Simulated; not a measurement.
# What other settings do to the phonons of CaO (model cell, started as wurtzite), part 2 of 2

Which inputs matter for the phonons of CaO (model cell, started as wurtzite), and which break the run?

DFT PBEsol, scalar-relativistic, plane waves, PAW; PAW set soft_1.

So far. Step 2 (Linear response at the zone centre): Before it was imposed, the acoustic sum rule was missed by 4.4e-4 eV/Å² and the charge sum rule by 8.0e-4 e. Small misses are needed for a sound result but don't prove that mesh and cutoff are converged. The lowest optical mode is real, 201 cm⁻¹.

The structure was built from a prototype and need not be the compound's stable phase.

### 3. Response at finite wavevector

Stability and thermal properties need the whole zone. Linear response on a 3×3×2 q mesh gives force constants as far as a supercell of that size would, and the tensors from the zone-centre run are typed in so that the long-range dipole term is interpolated apart.

input.yaml

```yaml
crystal:
  lattice:
    - [3.955717416, 3.0996e-06, 0.0]
    - [-1.9778613924, 3.4257502226, 0.0]
    - [0.0, 0.0, 4.7428937406]
  atoms:
    - { symbol: Ca, position: [0.3333333333, 0.6666666667, -0.0625] }
    - { symbol: Ca, position: [0.6666666667, 0.3333333333, 0.4375] }
    - { symbol: O, position: [0.3333333333, 0.6666666667, 0.4375] }
    - { symbol: O, position: [0.6666666667, 0.3333333333, 0.9375] }
kpoints:
  mp_grid: { grid: [9, 9, 6] }
hamiltonian:
  xc: pbesol
  pseudopotentials: { kind: paw, paw: { folder: soft_1 }, xc_functional: pbe }
scf:
  occupations: { method: fixed }
output:
  eigenvalues: true
phonons:
  method: dfpt
  qmesh: [3, 3, 2]
  temperatures: { t_max: 1000, t_step: 50 }
  qpath:
    path:
      - [[0.0, 0.0, 0.0], [0.5, 0.0, 0.0], [0.33333333, 0.33333333, 0.0], [0.0, 0.0, 0.0], [0.0, 0.0, 0.5], [0.5, 0.0, 0.5], [0.33333333, 0.33333333, 0.5], [0.0, 0.0, 0.5]]
      - [[0.5, 0.0, 0.5], [0.5, 0.0, 0.0]]
      - [[0.33333333, 0.33333333, 0.5], [0.33333333, 0.33333333, 0.0]]
    npoints: 10
  non_analytic_term:
    high_frequency_dielectric_tensor: [[3.372, 0.0, 0.0], [0.0, 3.372, 0.0], [0.0, 0.0, 3.4595]]
    born_effective_charges:
      - { species: Ca, tensor: [[2.056, 0.0, 0.0], [0.0, 2.056, 0.0], [0.0, 0.0, 2.3609]] }
      - { species: Ca, tensor: [[2.056, 0.0, 0.0], [0.0, 2.056, 0.0], [0.0, 0.0, 2.3609]] }
      - { species: O, tensor: [[-2.056, 0.0, 0.0], [0.0, -2.056, 0.0], [0.0, 0.0, -2.3609]] }
      - { species: O, tensor: [[-2.056, 0.0, 0.0], [0.0, -2.056, 0.0], [0.0, 0.0, -2.3609]] }
    source: "zone-centre run at this cell"
```

Started as:

```console
> dft run input.yaml --threads 4 --pin off --max-ram 10240MiB --backend cpu --events-out ev --progress --plain --runs-dir out
```

Numbers of over 12 decimals in the logs are rounded to 6 here.

Output:

```text
Warning: phonons: the dynamical matrix that this run interpolates holds no multipole term above the dipole-dipole one, and a site of this crystal is no centre of inversion, so its interpolated transverse optical and acoustic branches and sound speeds can stay off near Gamma, and the density of states and the thermodynamics with them. What a run solves at a wave vector of phonons.qpoints, Gamma apart, where the deck admits one, is free of this, and under fd what a larger phonons.supercell samples
[...]
Crystal: 4 atoms, lattice volume = 64.272 Å³
Basis set: ecut = 420 eV, 1287 PW (Γ), exchange–correlation on 54×54×64 points (8 copies of the dense FFT grid, shifted against one another)
Bands: 20, of which v1, the nominal top of the filled ones, is band 16 counted from 1 (15 counted from 0)
Symmetry: 24 space group operations
k-points: 48 of 486
[...]
SCF iter   1: F=—  HF=-4717.487913 eV  |F-HF|=—  |Δ(HF+E_count)|=         —  Δρ=9.31e-2  dr2=5.52e0  ethr=3.10e-3  ⟨swp⟩=4.3  Hψ=4353  notcnv=0  defer=64
[...]
SCF iter  10: F=-4715.864749 eV  HF=-4715.864749 eV  |F-HF|=4.55e-12  |Δ(HF+E_count)|=  5.07e-10  Δρ=6.42e-8  dr2=1.98e-12  ethr=1.00e-12  ⟨swp⟩=10.1  Hψ=6566  notcnv=0
SCF 1 converged in 10 iterations: F = -4715.864749 eV  dr2 = 1.98e-12
[...]
NSCF: frozen V_eff on 48 k-points
[...]
DFPT response loops at q = (0, 0, 0) (fractional): preconditioner auto → none (the input reference at scf.mixing.eps_inf says where Resta's filter doesn't serve); β = 0.50; Broyden in place of MSR1
[...]
SCF converged after 10 iterations
Free energy (F): -4715.864749 eV
[...]
Internal energy: -4715.864749 eV  (E = F + TS)
E sigma→0 (E₀):  -4715.864749 eV
Fermi energy:    5.948164 eV
[...]
--- Band table (eV; the first three rows and the last of 48) ---
  k-point 0: bands = [... 12 lower, 4.7397, 4.7397, 4.8549, 5.9482, 9.0856, 12.1127, 12.1127, 13.7645]
  k-point 1: bands = [... 12 lower, 4.6836, 4.7037, 4.7037, 5.5049, 9.3838, 12.3847, 12.3847, 13.1811]
  k-point 2: bands = [... 12 lower, 4.6288, 4.6350, 4.6350, 4.7447, 10.0384, 12.0065, 13.0785, 13.0785]
  k-point 47: bands = [... 12 lower, 4.9882, 4.9882, 4.9977, 4.9977, 10.6593, 10.6593, 13.5051, 13.5051]
--- Phonons (Γ-DFPT): 4 representative perturbations + reference (Σ response iterations 12) ---
  ASR residual: 4.448e-4 → 0.000e0 eV/Å²; symmetrization residual: 5.419e-6 eV/Å²
  ASR residual per site (eV/Å²): 4.24e-4 4.24e-4 4.45e-4 4.45e-4
[...]
--- Phonons (arbitrary-q DFPT): 6 irreducible q on the 3×3×2 mesh ---
  q = [0.0000, 0.0000, 0.0000] (star 1, of the zone-centre solve; hermiticity 7.15e-7, symmetrization 3.30e-7): -0.00 0.00 0.00 201.02 201.02 275.47 297.51 365.21 372.43 372.43 378.80 378.80
  q = [0.0000, 0.0000, -0.5000] (star 1, 4 solved perturbations in 424 linear systems a pass and spin channel, the states on 164 of 486 k-point pairs; hermiticity 4.10e-7, symmetrization 3.67e-7): 143.68 143.68 143.68 143.68 240.12 240.12 377.29 377.29 377.29 377.29 469.41 469.41
[...]
sum rule: each row above includes the acoustic sum rule's correction from the zone centre's row sums; it moved no ω² by more than (2.75 cm⁻¹)²
  mesh force constants: q→R imaginary residual 0.00e0; ASR residual 4.448e-4 → 0.000e0 eV/Å²; symmetrization residual 9.770e-15 eV/Å²
  interpolated dispersion: 94 rows × 12 modes
  density of states and harmonic sums: on the 18×18×14 q-mesh, interpolated from the force constants of a 3×3×2 supercell (with the dipole–dipole term of supplied tensors)
  largest difference from the sums on the solved wave vectors: F 2.82e-2 eV, S 4.26e-5 and C_V 1.42e-5 eV/K
  zero-point energy: 0.220244 eV/cell   skipped modes (ω ≤ 0): 3   left out of the sums: 5.51e-5 of the cell's modes: C_V's classical limit lies that fraction below 3 k_B per atom; for a crystal, a wire or a layer, F and S can be off by more, and a phonons.interpolated_qmesh denser along its periods is the remedy for the sampling
```

Elapsed: 3.5 min, on 4 threads of Arm Neoverse V1, shared host; peak memory 1.3 GiB; 14 min of CPU time.

This step gave:

| Quantity | Value |
| --- | --- |
| sum-rule residual before enforcement | 4.45e-4 eV/Å² |
| lowest frequency on the path | 0 cm⁻¹ |
| highest frequency on the path or at a solved wavevector | 558 cm⁻¹ |
| mean frequency | 296.1 cm⁻¹ |
| Debye temperature (second moment) | 585 K |
| logarithmic mean frequency | 272 cm⁻¹ |
| lowest mode on the q mesh (acoustic modes at Γ apart) | 60.22 cm⁻¹ |
| zero-point energy per atom | 55.06 meV |
| heat capacity at 300 K | 20.86 J/(mol atoms K) |
| vibrational entropy at 300 K | 20.51 J/(mol atoms K) |

Frequencies (cm⁻¹) solved at each irreducible wavevector; negative means imaginary. Frequencies by wavevector, by row:

| q in reciprocal lattice units | star | mode 1 | mode 2 | mode 3 | mode 4 | mode 10 | mode 11 | mode 12 |
| --- | --- | --- | --- | --- | --- | --- | --- | --- |
| 0 0 0 | 1 | 0 | 0 | 0 | 201 | 372.4 | 378.8 | 378.8 |
| 0 0 -0.5 | 1 | 143.7 | 143.7 | 143.7 | 143.7 | 377.3 | 469.4 | 469.4 |
| 0 0.3333 0 | 6 | 60.2 | 141.2 | 198.5 | 236 | 366.4 | 396.2 | 503.7 |
| 0 0.3333 -0.5 | 6 | 176.1 | 176.1 | 180 | 180 | 360.1 | 477.6 | 477.6 |
| 0.3333 0.3333 0 | 2 | 142.8 | 216.2 | 216.2 | 258.4 | 382.7 | 426.6 | 426.6 |
| 0.3333 0.3333 -0.5 | 2 | 174.5 | 174.5 | 248.3 | 248.3 | 355.4 | 453.3 | 453.3 |

Symmetry leaves 6 wavevectors to solve. The lowest mode among them, the acoustic zeros apart, lies at q = (0, 0.333, 0) and is real, 60.2 cm⁻¹.

### 4. Test: looser force threshold

The change under test: looser force threshold. Small displacements give small forces, which a loose threshold can swamp. Against the base run the input also has finite displacements, to which this key belongs, in place of linear response, in the unit cell, no typed dielectric and Born tensors and a cap on SCF iterations.

input.yaml, the sections that differ from step 3:

```yaml
scf:
  occupations: { method: fixed }
  max_iter: 60
phonons:
  method: fd
  supercell: [1, 1, 1]
  dr2_threshold: 0.0001
  amplitude: 0.002
# crystal, kpoints, hamiltonian, output: as in step 3
```

Output:

```text
Warning: phonons.dr2_threshold = 1e-4 eV is looser than this run's default, which is 1e-7 eV or tighter. The error in the forces grows as the threshold's square root, so leave the key out unless less accurate forces are enough
[...]
Crystal: 4 atoms, lattice volume = 64.272 Å³
Basis set: ecut = 420 eV, 1287 PW (Γ), exchange–correlation on 54×54×64 points (8 copies of the dense FFT grid, shifted against one another)
Bands: 20, of which v1, the nominal top of the filled ones, is band 16 counted from 1 (15 counted from 0)
Symmetry: 24 space group operations
k-points: 48 of 486
[...]
SCF iter   1: F=—  HF=-4717.487933 eV  |F-HF|=—  |Δ(HF+E_count)|=         —  Δρ=9.31e-2  dr2=5.52e0  ethr=3.10e-3  ⟨swp⟩=4.3  Hψ=4353  notcnv=0  defer=64
[...]
SCF iter   7: F=-4715.864749 eV  HF=-4715.864748 eV  |F-HF|=7.56e-7  |Δ(HF+E_count)|=   3.55e-5  Δρ=2.68e-5  dr2=3.90e-7  ethr=4.37e-8  ⟨swp⟩=10.5  Hψ=6929  notcnv=0
SCF 1 converged in 7 iterations: F = -4715.864749 eV  dr2 = 3.90e-7
[...]
Symmetry: 6 space group operations
k-points: 62 of 486 (time reversal used)
[...]
iter 1 solved again at ethr=1.90e-8 eV; its pass at ethr=3.10e-3 eV (dr2=6.07e-6 eV) is discarded
[...]
SCF iter   3: F=-4715.864738 eV  HF=-4715.864738 eV  |F-HF|=6.24e-7  |Δ(HF+E_count)|=   5.50e-7  Δρ=4.06e-5  dr2=8.67e-7  ethr=4.36e-9  ⟨swp⟩=3.0  Hψ=4963  notcnv=0
SCF 2 converged in 3 iterations: F = -4715.864738 eV  dr2 = 8.67e-7
[...]
Symmetry: 2 space group operations
k-points: 164 of 486 (time reversal used)
[...]
SCF iter   3: F=-4715.864735 eV  HF=-4715.864736 eV  |F-HF|=9.78e-7  |Δ(HF+E_count)|=   5.70e-7  Δρ=4.86e-5  dr2=1.26e-6  ethr=5.12e-9  ⟨swp⟩=3.0  Hψ=13272  notcnv=0
SCF 3 converged in 3 iterations: F = -4715.864735 eV  dr2 = 1.26e-6
[...]
SCF iter   3: F=-4715.864732 eV  HF=-4715.864733 eV  |F-HF|=4.55e-7  |Δ(HF+E_count)|=   1.11e-6  Δρ=3.51e-5  dr2=6.76e-7  ethr=1.50e-8  ⟨swp⟩=3.0  Hψ=5373  notcnv=0
SCF 4 converged in 3 iterations: F = -4715.864732 eV  dr2 = 6.76e-7
[...]
SCF iter   3: F=-4715.864734 eV  HF=-4715.864734 eV  |F-HF|=5.94e-7  |Δ(HF+E_count)|=   6.12e-7  Δρ=3.88e-5  dr2=8.21e-7  ethr=1.02e-8  ⟨swp⟩=3.0  Hψ=14347  notcnv=0
SCF 5 converged in 3 iterations: F = -4715.864734 eV  dr2 = 8.21e-7
SCF converged after 7 iterations
Free energy (F): -4715.864749 eV
[...]
Internal energy: -4715.864749 eV  (E = F + TS)
E sigma→0 (E₀):  -4715.864749 eV
Fermi energy:    5.947900 eV
[...]
--- Band table (eV; the first three rows and the last of 48) ---
  k-point 0: bands = [... 12 lower, 4.7396, 4.7396, 4.8548, 5.9479, 9.0851, 12.1128, 12.1128, 13.7644]
  k-point 1: bands = [... 12 lower, 4.6835, 4.7035, 4.7035, 5.5046, 9.3833, 12.3848, 12.3848, 13.1806]
  k-point 2: bands = [... 12 lower, 4.6286, 4.6349, 4.6349, 4.7445, 10.0379, 12.0060, 13.0785, 13.0785]
  k-point 47: bands = [... 12 lower, 4.9880, 4.9880, 4.9975, 4.9975, 10.6590, 10.6590, 13.5051, 13.5051]
--- Phonons: 4 displaced members + reference (amplitude 0.002 Å, Σ member SCF iterations 12) ---
  symmetry images taken by strict's conditions (phonons.symmetry_images: auto; settled by no image being taken that strict refuses)
  ASR residual: 1.680e-1 → 0.000e0 eV/Å²; symmetrization residual: 4.573e-2 eV/Å²
  largest component of a force at the reference: 1.9e-16 eV/Å
  ASR residual per site (eV/Å²): 1.68e-1 1.68e-1 1.02e-1 1.02e-1
[...]
```

Elapsed: 11 s, on 4 threads; peak memory 0.54 GiB; 43 s of CPU time.

The run finished. A setting was moved off its sound value on purpose, so it serves as a test and not as the result.

The fault put into the input: a force threshold too loose for the displacement.

### 5. Test: first element's mass doubled

The change under test: first element's mass doubled. Force constants stay, and frequencies scale with the masses. Against the base run the input also has a 2×2×2 q mesh, no typed dielectric and Born tensors and a 10×10×6 k mesh.

input.yaml, the sections that differ from step 4:

```yaml
kpoints:
  mp_grid: { grid: [10, 10, 6] }
scf:
  occupations: { method: fixed }
phonons:
  method: dfpt
  qmesh: [2, 2, 2]
  temperatures: { t_max: 1000, t_step: 50 }
  qpath:
    path:
      - [[0.0, 0.0, 0.0], [0.5, 0.0, 0.0], [0.33333333, 0.33333333, 0.0], [0.0, 0.0, 0.0], [0.0, 0.0, 0.5], [0.5, 0.0, 0.5], [0.33333333, 0.33333333, 0.5], [0.0, 0.0, 0.5]]
      - [[0.5, 0.0, 0.5], [0.5, 0.0, 0.0]]
      - [[0.33333333, 0.33333333, 0.5], [0.33333333, 0.33333333, 0.0]]
    npoints: 10
  masses: [{ species: Ca, mass: 80.156 }]
# crystal, hamiltonian, output: as in step 4
```

Output:

```text
[...]
Crystal: 4 atoms, lattice volume = 64.272 Å³
Basis set: ecut = 420 eV, 1287 PW (Γ), exchange–correlation on 54×54×64 points (8 copies of the dense FFT grid, shifted against one another)
Bands: 20, of which v1, the nominal top of the filled ones, is band 16 counted from 1 (15 counted from 0)
Symmetry: 24 space group operations
k-points: 56 of 600
[...]
SCF iter   1: F=—  HF=-4717.487841 eV  |F-HF|=—  |Δ(HF+E_count)|=         —  Δρ=9.31e-2  dr2=5.52e0  ethr=3.10e-3  ⟨swp⟩=4.3  Hψ=5057  notcnv=0  defer=70
[...]
SCF iter  10: F=-4715.864712 eV  HF=-4715.864712 eV  |F-HF|=4.55e-12  |Δ(HF+E_count)|=  5.18e-10  Δρ=6.55e-8  dr2=2.08e-12  ethr=1.00e-12  ⟨swp⟩=10.0  Hψ=7618  notcnv=0
SCF 1 converged in 10 iterations: F = -4715.864712 eV  dr2 = 2.08e-12
[...]
k-points: 172 of 600 (irreducible under 2 space group operations, time reversal used)
[...]
SCF iter   1: F=—  HF=-4715.864712 eV  |F-HF|=—  |Δ(HF+E_count)|=         —  Δρ=1.43e-6  dr2=1.22e-9  ethr=1.97e-6  ⟨swp⟩=2.4  Hψ=23057  notcnv=0  defer=338
eigensolver tolerance schedule: the retry pair's looser diagonalisation over-reported the residual by 517112.73 of it (diagonalisation noise at an unbounded share of the residual, at the tolerance the schedule requests for it); recorded, not acted on — ethr = c·dr2/N_el stays at c = 1.0e-1
[...]
SCF iter   2: F=—  HF=-4715.864712 eV  |F-HF|=—  |Δ(HF+E_count)|=   3.59e-7  Δρ=1.74e-6  dr2=1.70e-9  ethr=3.81e-12  ⟨swp⟩=3.7  Hψ=9413  notcnv=0  defer=255
[...]
SCF iter   4: F=-4715.864712 eV  HF=-4715.864712 eV  |F-HF|=4.46e-11  |Δ(HF+E_count)|=  3.46e-11  Δρ=3.54e-7  dr2=7.21e-11  ethr=1.00e-12  ⟨swp⟩=5.3  Hψ=15573  notcnv=0
SCF 2 converged in 4 iterations: F = -4715.864712 eV  dr2 = 7.21e-11
[...]
SCF converged after 10 iterations
Free energy (F): -4715.864712 eV
[...]
Internal energy: -4715.864712 eV  (E = F + TS)
E sigma→0 (E₀):  -4715.864712 eV
Fermi energy:    5.948154 eV
[...]
--- Band table (eV; the first three rows and the last of 56) ---
  k-point 0: bands = [... 12 lower, 4.7397, 4.7397, 4.8549, 5.9482, 9.0856, 12.1127, 12.1127, 13.7645]
  k-point 1: bands = [... 12 lower, 4.6836, 4.7037, 4.7037, 5.5049, 9.3838, 12.3847, 12.3847, 13.1811]
  k-point 2: bands = [... 12 lower, 4.6288, 4.6350, 4.6350, 4.7447, 10.0384, 12.0065, 13.0785, 13.0785]
  k-point 55: bands = [... 12 lower, 4.9418, 4.9418, 5.0403, 5.0403, 10.7134, 10.7134, 13.5267, 13.5267]
[...]
ASR residual: 4.398e-4 → 0.000e0 eV/Å²; symmetrization residual: 2.555e-6 eV/Å²
  ASR residual per site (eV/Å²): 4.26e-4 4.26e-4 4.40e-4 4.40e-4
[...]
Unit cell's response to a homogeneous field, on a k mesh of 10×10×6: 2 representative field directions (Σ response iterations 15)
  ε∞ (high-frequency dielectric tensor):
        3.371820     0.000000     0.000000
        0.000000     3.371820     0.000000
        0.000000     0.000000     3.460099
  ε⁰ (static dielectric tensor): not given — the deck does not say what the cell's rigid motions are, and on a molecule in a box or a wire the rigid rotations would enter the sum over the modes at Γ. For a crystal or a slab, whose only rigid motions are the translations, set phonons.rigid_motions: translations.
  Born effective charges Z* (e; rows j = field, columns β = displacement):
    site 0:
         2.05617    0.00000    0.00000
         0.00000    2.05617    0.00000
         0.00000    0.00000    2.36113
    site 1:
         2.05617    0.00000    0.00000
         0.00000    2.05617    0.00000
         0.00000    0.00000    2.36113
    site 2:
        -2.05617   -0.00000    0.00000
        -0.00000   -2.05617    0.00000
         0.00000    0.00000   -2.36113
    site 3:
        -2.05617   -0.00000    0.00000
        -0.00000   -2.05617    0.00000
         0.00000    0.00000   -2.36113
  Z* charge neutrality: 3.185e-5 e pre-enforcement
  k-mesh period / interband length: 28.5 Å / 1.54 Å = 18.49 at k = (0.0000, 0.0000, 0.0000), direct gap 3.137 eV — 14 or more, which is no proof of convergence
  optical modes at Γ without the LO–TO term, one row a degenerate level:
      ω (cm⁻¹)  modes    IR ((D/Å)²/amu)
        148.86      2             0.0000
        211.12      1             0.0000
        255.07      1            19.2875
        350.74      2            29.2538
        355.61      2             0.0000
        363.91      1             0.0000
  optical modes at Γ + LO–TO along q̂ = [1.0000, 0.0000, 0.0000]:
      ω (cm⁻¹)  modes    IR ((D/Å)²/amu)
        148.86      2             0.0000
        211.12      1             0.0000
        255.07      1            19.2875
        350.74      1            14.6269
        355.61      2             0.0000
        363.91      1             0.0000
        516.70      1            14.6269
  optical modes at Γ + LO–TO along q̂ = [0.0000, 1.0000, 0.0000]:
      ω (cm⁻¹)  modes    IR ((D/Å)²/amu)
        148.86      2             0.0000
        211.12      1             0.0000
        255.07      1            19.2875
        350.74      1            14.6269
        355.61      2             0.0000
        363.91      1             0.0000
        516.70      1            14.6269
  optical modes at Γ + LO–TO along q̂ = [0.0000, 0.0000, 1.0000]:
      ω (cm⁻¹)  modes    IR ((D/Å)²/amu)
        148.86      2             0.0000
        211.12      1             0.0000
        350.74      2            29.2538
        355.61      2             0.0000
        363.91      1             0.0000
        500.04      1            19.2875
--- Phonons (arbitrary-q DFPT): 4 irreducible q on the 2×2×2 mesh ---
[...]
interpolated dispersion: 94 rows × 12 modes
[...]
```

It took 2.5 min on 4 threads; peak memory 1.1 GiB.

Numbers from this step:

```yaml
sum_rule_residual_before_enforcement: 4.40e-4 eV/Å²
miss_of_the_charge_sum_rule: 3.18e-5 e
highest_frequency_on_the_path_or_at_a_solved_wavevector: 516.7 cm⁻¹
mean_frequency: 260.9 cm⁻¹
debye_temperature_second_moment: 533 K
logarithmic_mean_frequency: 229.4 cm⁻¹
highest_optical_mode_at_the_zone_centre_no_lo_to_term: 363.9 cm⁻¹
lowest_optical_zone_centre_mode: 148.9 cm⁻¹
top_of_the_zone_centre_spectrum_with_the_field: 516.7 cm⁻¹
lowest_mode_on_the_q_mesh_acoustic_modes_at_gamma_apart: 53.84 cm⁻¹
zero_point_energy_per_atom: 48.53 meV
heat_capacity_at_300_k: 21.53 J/(mol atoms K)
vibrational_entropy_at_300_k: 24.39 J/(mol atoms K)
```

Frequencies (cm⁻¹) solved at each irreducible wavevector; negative means imaginary. Frequencies by wavevector, by row:

| q in reciprocal lattice units | star | mode 1 | mode 2 | mode 3 | mode 4 | mode 10 | mode 11 | mode 12 |
| --- | --- | --- | --- | --- | --- | --- | --- | --- |
| 0 0 0 | 1 | 0 | 0 | 0 | 148.9 | 355.6 | 355.6 | 363.9 |
| 0 0 -0.5 | 1 | 108 | 108 | 108 | 108 | 354.9 | 448.1 | 448.1 |
| 0 -0.5 0 | 3 | 53.8 | 131.1 | 177.1 | 181.8 | 352.5 | 421.7 | 443.2 |
| 0 -0.5 -0.5 | 3 | 132.6 | 132.6 | 139.4 | 139.4 | 335.8 | 459.6 | 459.6 |

With first element's mass doubled the lowest optical mode at Γ goes from 201.0 to 148.9 cm⁻¹ and the highest from 378.8 to 363.9 cm⁻¹.

### 6. Summary of results

| Property | Result |
| --- | --- |
| highest optical mode at the zone centre (no LO-TO term), base | 379 cm⁻¹ |
| lowest optical zone-centre mode, base | 201 cm⁻¹ |
| highest optical mode at the zone centre (no LO-TO term), first element's mass doubled | 364 cm⁻¹ |
| lowest optical zone-centre mode, first element's mass doubled | 149 cm⁻¹ |

In words: With finite displacements and looser force threshold in place of linear response, the modes at Γ move by up to 3.5 cm⁻¹, and the result is not to be trusted. With first element's mass doubled the lowest optical mode at Γ goes from 201.0 to 148.9 cm⁻¹ and the highest from 378.8 to 363.9 cm⁻¹. The relaxed cell left the space group of the starting entry, even within 0.1 Å, so it may not be the phase that the entry, or a measurement on it, describes. The program warns that the interpolation holds no quadrupole term, so branches close to Γ can be off in this crystal. The PAW files were made for PBE and serve the other functionals too. The starting cell was built on a prototype and not taken from a measurement, so the phase need not exist. These are harmonic frequencies at zero temperature: anharmonic shifts, linewidths and thermal expansion are left out.

[Logs are printed without paths, hosts, clocks, repeated set-up lines and the standing remarks that a program may print on its own settings, such as how far it seeks lower states.]

[Hosts, paths, dates, database ids (printed as entryN), source tags and the programs' standing remarks are cut or masked in the printed files.]
